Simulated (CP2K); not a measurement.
**Core excitations of 2-methylthiazole**

Wanted: line positions and strengths at the S L₂,₃ edge of 2-methylthiazole.

Method: linear-response TDDFT with core-valence separation, all-electron GAPW, in CP2K 2026.2.

## 1. Starting point

Bond lengths: C1–C2 1.488 Å, C2–N3 1.316 Å, N3–C4 1.381 Å, C4–C5 1.377 Å, C2–S6 1.721 Å, C5–S6 1.713 Å, C1–H7 1.095 Å, C1–H8 1.095 Å, C1–H9 1.095 Å, C4–H10 1.083 Å, C5–H11 1.080 Å. Angles: C1–C2–N3 124.5°, C1–C2–S6 120.0°, N3–C2–S6 115.5°, C2–C1–H7 110.4°, C2–C1–H8 110.8°, C2–C1–H9 110.8°, H7–C1–H8 107.9°, H7–C1–H9 107.9°, H8–C1–H9 108.8°, C2–N3–C4 109.7°, N3–C4–C5 115.6°, N3–C4–H10 119.2°, C5–C4–H10 125.2°, C4–C5–S6 109.7°.

## 2. Geometry

The start structure is a rough guess, built from the bonding pattern.

Input file run.inp:

```
&GLOBAL
  PROJECT mol
  RUN_TYPE GEO_OPT
  PRINT_LEVEL LOW
  PREFERRED_DIAG_LIBRARY SCALAPACK
&END GLOBAL
&MOTION
  &GEO_OPT
    OPTIMIZER BFGS
    MAX_ITER 60
    MAX_FORCE 6.0E-4
    MAX_DR 6.0E-3
    RMS_DR 3.0E-3
  &END GEO_OPT
&END MOTION
&FORCE_EVAL
  &DFT
    BASIS_SET_FILE_NAME BASIS_MOLOPT_UZH
    POTENTIAL_FILE_NAME POTENTIAL_UZH
    CHARGE 0
    &MGRID
      CUTOFF 320
      REL_CUTOFF 40
    &END MGRID
    &SCF
      EPS_SCF 1.0E-6
      MAX_SCF 60
    &END SCF
    &XC
      &XC_FUNCTIONAL PBE
      &END XC_FUNCTIONAL
    &END XC
  &END DFT
  &SUBSYS
    &CELL
      ABC 13 13 13
      PERIODIC XYZ
    &END CELL
    &TOPOLOGY
      &CENTER_COORDINATES
      &END CENTER_COORDINATES
    &END TOPOLOGY
    &COORD
      C     1.941300    0.007500    0.130200
      C     0.457100    0.008300    0.027200
      N    -0.321700   -0.952900    0.477000
      C    -1.641700   -0.638900    0.221300
      C    -1.854500    0.560500   -0.421800
      S    -0.352700    1.329400   -0.720800
      H     2.289300   -0.901900    0.630700
      H     2.291800    0.866600    0.711000
      H     2.400500    0.042100   -0.862800
      H    -2.418300   -1.328400    0.528800
      H    -2.791100    1.007700   -0.720800
    &END COORD
    &KIND C
      BASIS_SET TZV2P-MOLOPT-PBE-GTH-q4
      POTENTIAL GTH-PBE-q4
    &END KIND
    &KIND N
      BASIS_SET TZV2P-MOLOPT-PBE-GTH-q5
      POTENTIAL GTH-PBE-q5
    &END KIND
    &KIND S
      BASIS_SET TZV2P-MOLOPT-PBE-GTH-q6
      POTENTIAL GTH-PBE-q6
    &END KIND
    &KIND H
      BASIS_SET TZV2P-MOLOPT-PBE-GTH-q1
      POTENTIAL GTH-PBE-q1
    &END KIND
  &END SUBSYS
&END FORCE_EVAL
```

Run with:

```bash
> OMP_NUM_THREADS=2 cp2k.psmp -i run.inp -o run.out
```

Numbers of over 12 decimals in the logs are rounded to 6 here.

The log of the run:

```text
 [... set-up and first SCF ...]
    17 DIIS/Diag.  0.44E-06    1.3     0.00000064       -45.8679687030 -1.22E-12
  *** SCF run converged in    17 steps ***
  Electronic density on regular grids:        -32.0000000000       -0.0000000000
  Core density on regular grids:               31.9999999975       -0.0000000025
  Total charge density on r-space grids:       -0.0000000026
  Total charge density g-space grids:          -0.0000000026
  Overlap energy of the core charge distribution:               2.21318e-06
[...]
Total charge density on r-space grids:       -0.0000000023
  Total charge density g-space grids:          -0.0000000023
  Overlap energy of the core charge distribution:               2.08655e-06
  Self energy of the core charge distribution:               -109.378829
  Core Hamiltonian energy:                                     31.770040
  Hartree energy:                                              45.236751
  Exchange-correlation energy:                                -13.497016
  Total energy:                                               -45.869053
 ENERGY| Total FORCE_EVAL ( QS ) energy [hartree]            -45.869053
```

Run time: 4.5 min. Hardware: 2 threads of Arm Neoverse V2, shared host; peak memory 1.2 GiB; 7.3 min of CPU time.

The optimisation converged. Bond lengths (Å): C1–C2 1.496, C2–N3 1.314, C2–S6 1.750, N3–C4 1.377, C4–C5 1.372, C5–S6 1.718, C–H 1.085 to 1.099.

## 3. S L₂,₃ edge, PBEh(45%), aug-cc-pVDZ

One atom of each bonding pattern is excited: S6 (bonded to 2 C).

Input file run.inp:

```
&GLOBAL
  PROJECT mol
  RUN_TYPE ENERGY
  PRINT_LEVEL LOW
  PREFERRED_DIAG_LIBRARY SCALAPACK
&END GLOBAL
&FORCE_EVAL
  &DFT
    BASIS_SET_FILE_NAME EMSL_BASIS_SETS
    POTENTIAL_FILE_NAME POTENTIAL
    AUTO_BASIS RI_XAS MEDIUM
    CHARGE 0
    &MGRID
      CUTOFF 300
      REL_CUTOFF 50
      NGRIDS 5
    &END MGRID
    &QS
      METHOD GAPW
    &END QS
    &POISSON
      PERIODIC NONE
      PSOLVER WAVELET
    &END POISSON
    &SCF
      SCF_GUESS ATOMIC
      EPS_SCF 1.0E-07
      MAX_SCF 60
    &END SCF
    &RELATIVISTIC
      METHOD ZORA
      ZORA_TYPE MP
      TRANSFORMATION ATOM
    &END RELATIVISTIC
    &XC
      &XC_FUNCTIONAL
        &HYB_GGA_XC_PBEH
          _BETA 0.45
        &END HYB_GGA_XC_PBEH
      &END XC_FUNCTIONAL
      &HF
        FRACTION 0.45
        &MEMORY
          MAX_MEMORY 4800
        &END MEMORY
      &END HF
    &END XC
    &XAS_TDP
      &DONOR_STATES
        DEFINE_EXCITED BY_INDEX
        ATOM_LIST 6
        STATE_TYPES 2p
        N_SEARCH 10
        LOCALIZE
      &END DONOR_STATES
      TAMM_DANCOFF T
      N_EXCITED 16
      EXCITATIONS RCS_SINGLET
      EXCITATIONS RCS_TRIPLET
      SOC
      GRID S 150 200
      &KERNEL
        RI_REGION 3
        &XC_FUNCTIONAL
          &HYB_GGA_XC_PBEH
            _BETA 0.45
          &END HYB_GGA_XC_PBEH
        &END XC_FUNCTIONAL
        &EXACT_EXCHANGE
          FRACTION 0.45
        &END EXACT_EXCHANGE
      &END KERNEL
    &END XAS_TDP
    &LOCALIZE
    &END LOCALIZE
  &END DFT
  &SUBSYS
    &CELL
      ABC 14 14 14
      PERIODIC NONE
    &END CELL
    &TOPOLOGY
      &CENTER_COORDINATES
      &END CENTER_COORDINATES
    &END TOPOLOGY
    &COORD
      C     1.961940    0.013594    0.125668
      C     0.469396    0.025440    0.021007
      N    -0.314377   -0.921380    0.484379
      C    -1.638537   -0.635797    0.236723
      C    -1.883085    0.541303   -0.424291
      S    -0.395250    1.334848   -0.753481
      H     2.267997   -0.909669    0.630628
      H     2.335094    0.871102    0.703053
      H     2.436590    0.048029   -0.864857
      H    -2.404783   -1.334295    0.566225
      H    -2.834987    0.966825   -0.725056
    &END COORD
    &KIND C
      BASIS_SET aug-cc-pVDZ
      POTENTIAL ALL
    &END KIND
    &KIND N
      BASIS_SET aug-cc-pVDZ
      POTENTIAL ALL
    &END KIND
    &KIND S
      BASIS_SET aug-cc-pVDZ
      POTENTIAL ALL
    &END KIND
    &KIND H
      BASIS_SET aug-cc-pVDZ
      POTENTIAL ALL
    &END KIND
  &END SUBSYS
&END FORCE_EVAL
```

The log of the run:

```text
[banner, memory and clock lines left out]
 [... set-up lines ...]
 [... banner ...]
 TOTAL NUMBERS AND MAXIMUM NUMBERS
  Total number of            - Atomic kinds:                                   4
                             - Atoms:                                         11
                             - Shell sets:                                    73
                             - Shells:                                        81
                             - Primitive Cartesian functions:                144
                             - Cartesian basis functions:                    199
                             - Spherical basis functions:                    187
  Maximum angular momentum of the orbital basis functions:                     2
 SCF PARAMETERS         Density guess:                                    ATOMIC
                        max_scf:                                              60
                        max_scf_history:                                       0
                        max_diis:                                              4
                        eps_scf:                                        1.00E-07
                        eps_scf_history:                                0.00E+00
                        eps_diis:                                       1.00E-01
                        eps_eigval:                                     1.00E-05
                        level_shift [a.u.]:                             0.000000
                        Mixing method:                           DIRECT_P_MIXING
                        No outer SCF
 Extrapolation method: initial_guess
 Number of electrons:                                                         52
 Number of occupied orbitals:                                                 26
 Number of molecular orbitals:                                                26
 Number of orbital functions:                                                187
 Number of independent orbital functions:                                    187
 SCF WAVEFUNCTION OPTIMIZATION
  Step     Update method      Time    Convergence         Total energy    Change
     1 P_Mix/Diag. 0.40E+00   16.5     1.40359945      -611.5061662948 -6.12E+02
     2 P_Mix/Diag. 0.40E+00    3.5     0.88701138      -610.5762299546  9.30E-01
     3 P_Mix/Diag. 0.40E+00    3.3     0.56086479      -610.1529396757  4.23E-01
     4 P_Mix/Diag. 0.40E+00    3.3     0.34862933      -609.9492462950  2.04E-01
     5 P_Mix/Diag. 0.40E+00    3.3     0.21380392      -609.8456632562  1.04E-01
     6 P_Mix/Diag. 0.40E+00    3.3     0.12965448      -609.7904266374  5.52E-02
     7 P_Mix/Diag. 0.40E+00    3.3     0.07781484      -609.7598608177  3.06E-02
     8 DIIS/Diag.  0.17E-02    3.3     0.04410578      -609.7424873569  1.74E-02
     9 DIIS/Diag.  0.25E-03    3.3     0.00127775      -609.7179110036  2.46E-02
    10 DIIS/Diag.  0.51E-03    3.3     0.00160577      -609.7179089118  2.09E-06
    11 DIIS/Diag.  0.92E-04    3.3     0.00041720      -609.7179115604 -2.65E-06
    12 DIIS/Diag.  0.17E-04    3.3     0.00001965      -609.7179116450 -8.47E-08
    13 DIIS/Diag.  0.75E-05    3.2     0.00000414      -609.7179116459 -9.14E-10
    14 DIIS/Diag.  0.43E-05    3.3     0.00000407      -609.7179116460 -1.05E-10
    15 DIIS/Diag.  0.17E-05    3.3     0.00000097      -609.7179116461 -2.67E-11
    16 DIIS/Diag.  0.37E-06    3.3     0.00000041      -609.7179116461 -8.19E-12
    17 DIIS/Diag.  0.19E-06    3.2     0.00000020      -609.7179116461 -3.41E-13
    18 DIIS/Diag.  0.81E-07    3.3     0.00000007      -609.7179116461  2.27E-13
  *** SCF run converged in    18 steps ***
  Electronic density on regular grids:        -35.7372571553       16.2627428447
  Core density on regular grids:               52.0000000000       -0.0000000000
  Hard and soft densities (Lebedev):         -212.6958763068     -196.4331339638
  Total Rho_soft + Rho1_hard - Rho1_soft      -51.9999994982
  Total charge density (r-space):               0.0000005018
  Total Rho_soft + Rho0_soft (g-space):         0.0000006132
  Overlap energy of the core charge distribution:               7.23586e-06
  Self energy of the core charge distribution:               -343.246425
  Core Hamiltonian energy:                                   -264.435039
  Hartree energy:                                             112.578336
  Exchange-correlation energy:                                 -9.885911
  Hartree-Fock Exchange energy:                               -24.347168
  GAPW| Exc from hard and soft atomic rho1:                   -21.572186
  GAPW| local Eh = 1 center integrals:                        -58.809526
  Total energy:                                              -609.717912
  !===========================================================================!
  !                              XAS TDP                                      !
  !    Starting TDDFPT driven X-rays absorption spectroscopy calculations     !
  !===========================================================================!
  # Create and initialize the XAS_TDP environment
 LOCALIZE| The spread relative to a set of orbitals is computed
 LOCALIZE| Orbitals to be localized: Those with index between          1 and       10
 LOCALIZE| Spread defined by the Berry phase operator
 LOCALIZE| Optimal unitary transformation generated by Jacobi algorithm
  XAS_TDP| Reference calculation: Restricted Closed-Shell Kohn-Sham
  XAS_TDP| Tamm-Dancoff Approximation (TDA): On
  XAS_TDP| Transition Dipole Representation: VELOCITY
  XAS_TDP| EPS_PGF_XAS: 1.0E-05 (= EPS_PGF_ORB)
  XAS_TDP| EPS_FILTER: 1.0E-10
  XAS_TDP| Radial Grid(s) Info: Kind,  na,  nr
                                   S, 150, 200
  XAS_TDP| RI Region's Radius:  3.00 Ang
  XAS_TDP| XC Kernel Functional(s) used for the kernel:
 [... set-up lines ...]
  XAS_TDP| Exact Exchange Kernel: Yes
  EXACT_EXCHANGE| Scale: 0.450
  EXACT_EXCHANGE| Potential : Coulomb
  EXACT_EXCHANGE| EPS_SCREENING: 1.0E-08
  XAS_TDP| Overlap matrix occupation:  1.00
  # Localizing core orbitals for better identification
    Spread Functional     sum_in -w_i ln(|z_in|^2)    sum_in w_i(1-|z_in|^2)
                          sum_in w_i(1-|z_in|^2)/n
    Initial Spread (Berry) :                 3.7631505910        3.7127523657
                                             0.3712752366
    Localization by iterative Jacobi rotation
    Localization  for spin   1 converged in   1730 iterations
    Spread Functional     sum_in -w_i ln(|z_in|^2)    sum_in w_i(1-|z_in|^2)
                          sum_in w_i(1-|z_in|^2)/n
    Total Spread (Berry) :                   1.2726682663        1.2707607775
                                             0.1270760778
  # Diagonalize localized MOs wrt the KS matrix in the subspace of each excited
    atom for better donor state identification.
  # Assign the relevant subset of the   10  lowest energy MOs to excited atoms
                    Associated    Associated        Distance to   MO spread (Ang^2)
  Spin  MO index    atom index     atom kind    MO center (Ang)   -w_i ln(|z_ij|^2)
     1         1             6             S          4.127E-06           3.564E-03
     1         7             6             S          1.883E-03           7.642E-02
     1         8             6             S          1.748E-04           6.826E-02
     1         9             6             S          1.761E-03           6.819E-02
     1        10             6             S          3.747E-05           6.808E-02
  # Integrating the xc kernel on the atomic grids ...
      Excited atom, natoms in RI_REGION:
                 6                    7
  # Computing the RI 3-center Coulomb integrals ...
  # Computing the RI 3-center Exchange integrals for batch    1(/   1) of 1 atoms of kind: S
  # Start of calculations for donor state of type 2p for atom   6 of kind S
    The following localized MO(s) have been associated with the donor state(s)
    based on the overlap with the components of a minimal STO basis:
                                             Spin   MO index     overlap(sum)
                                                1          8          1.55181
                                                1          9          1.41019
                                                1         10          1.32404
    The next best overlap for spin 1 is 0.01328 for MO with index    7
    Mulliken population analysis retricted to the associated MO(s) yields:
                                                  Spin  MO index     charge
                                                     1         8      1.002
                                                     1         9      1.002
                                                     1        10      1.000
    Calculations done:
    First singlet XAS excitation energy (eV):                164.735068
    First triplet XAS excitation energy (eV):                164.450850
    First SOC XAS excitation energy (eV):                    164.145482
  !===========================================================================!
  !     End of TDDFPT driven X-rays absorption spectroscopy calculations      !
  !===========================================================================!
 ENERGY| Total FORCE_EVAL ( QS ) energy [hartree]           -609.717912
```

Run time: 82 s. Hardware: 2 threads; peak memory 2.1 GiB.

187 basis functions. The leading line of an atom is its first one with 35 % of the strongest within 2.5 eV of its lowest line over the strength cut. The first lines with a strength over 0.0003, states within 0.01 eV together:

```tsv
atom	energy (eV)	states	strength, one atom
S6 (bonded to 2 C)	164.31	1	0.0007
	164.39	1	0.0003
	164.40	1	0.0016
	164.74	1	0.0019
	165.47	3	0.0014
	165.84	1	0.0042
	166.38	1	0.0010
```

Broadened with Gaussians of full width 0.5 eV, alike atoms added (oscillator strength per eV; rows of zeros left out):

```tsv
E (eV)	sum
164.00	0.001
164.25	0.005
164.50	0.006
164.75	0.005
165.00	0.002
165.25	0.003
165.50	0.006
165.75	0.009
166.00	0.008
166.25	0.012
166.50	0.019
166.75	0.014
167.00	0.009
167.25	0.009
167.50	0.014
167.75	0.012
168.00	0.010
168.25	0.008
168.50	0.006
168.75	0.005
169.00	0.005
169.25	0.005
169.50	0.004
169.75	0.003
170.00	0.003
170.25	0.004
170.50	0.003
```

## 4. GW2X correction, S L₂,₃ edge

Changed: GW2X switched on. The orbitals of the earlier run with this functional and basis are copied in, so most of the SCF is skipped.

run.inp: that of step 3 with these lines changed.

```diff
@@ -25,3 +25,3 @@
     &SCF
-      SCF_GUESS ATOMIC
+      SCF_GUESS RESTART
       EPS_SCF 1.0E-07
@@ -72,2 +72,4 @@
       &END KERNEL
+      &GW2X
+      &END GW2X
     &END XAS_TDP
```

The log of the run:

```text
 [... SCF ...]
 Total energy:                                              -609.717912
 [...]
  # Start of calculations for donor state of type 2p for atom   6 of kind S
    The following localized MO(s) have been associated with the donor state(s)
    based on the overlap with the components of a minimal STO basis:
                                             Spin   MO index     overlap(sum)
                                                1          8          1.55181
                                                1          9          1.41019
                                                1         10          1.32404
    The next best overlap for spin 1 is 0.01328 for MO with index    7
    Mulliken population analysis retricted to the associated MO(s) yields:
                                                  Spin  MO index     charge
                                                     1         8      1.002
                                                     1         9      1.002
                                                     1        10      1.000
    - GW2X correction for donor MO with spin  1 and MO index    8:
                             iteration                convergence (eV)
                                     1                        9.177701
                                     2                        1.099939
                                     3                        0.007111
      Final GW2X shift for this donor MO (eV):   2.942278
    - GW2X correction for donor MO with spin  1 and MO index    9:
                             iteration                convergence (eV)
                                     1                        9.194512
[...]
Final GW2X shift for this donor MO (eV):   2.987413
    - GW2X correction for donor MO with spin  1 and MO index   10:
                             iteration                convergence (eV)
[...]
2                        1.120519
                                     3                        0.007416
      Final GW2X shift for this donor MO (eV):   2.980335
    Calculations done:
    First singlet XAS excitation energy (eV):                167.722390
    First triplet XAS excitation energy (eV):                167.415638
    First SOC XAS excitation energy (eV):                    167.115388
    Ionization potentials for XPS (GW2X + SOC):              172.418509
                                                             171.349353
                                                             171.257977
  !===========================================================================!
  !     End of TDDFPT driven X-rays absorption spectroscopy calculations      !
  !===========================================================================!
 ENERGY| Total FORCE_EVAL ( QS ) energy [hartree]           -608.017464
```

Elapsed: 27 s, on 2 threads; peak memory 2.3 GiB.

The closing ENERGY line (-608.017 Ha) differs from the SCF total energy (-609.718 Ha); it is printed after the GW2X step and isn't used here.

The lowest line over the strength cut lies at 167.27 eV, against 164.31 eV (PBEh(45%), aug-cc-pVDZ).

Core ionisation energies at this level: S6 171.26/171.35/172.42 eV; the 2p½ level lies 1.11 eV above the 2p3/2 pair.

(Part 1 of 2 ends here.)

[Banner, clock and machine lines of the logs are left out without a mark of their own.]

[Logs are printed without paths, hosts, clocks, repeated set-up lines and the standing remarks that a program may print on its own settings, such as how far it seeks lower states.]

[Hosts, paths, dates, database ids (printed as entryN), source tags and the programs' standing remarks are cut or masked in the printed files.]
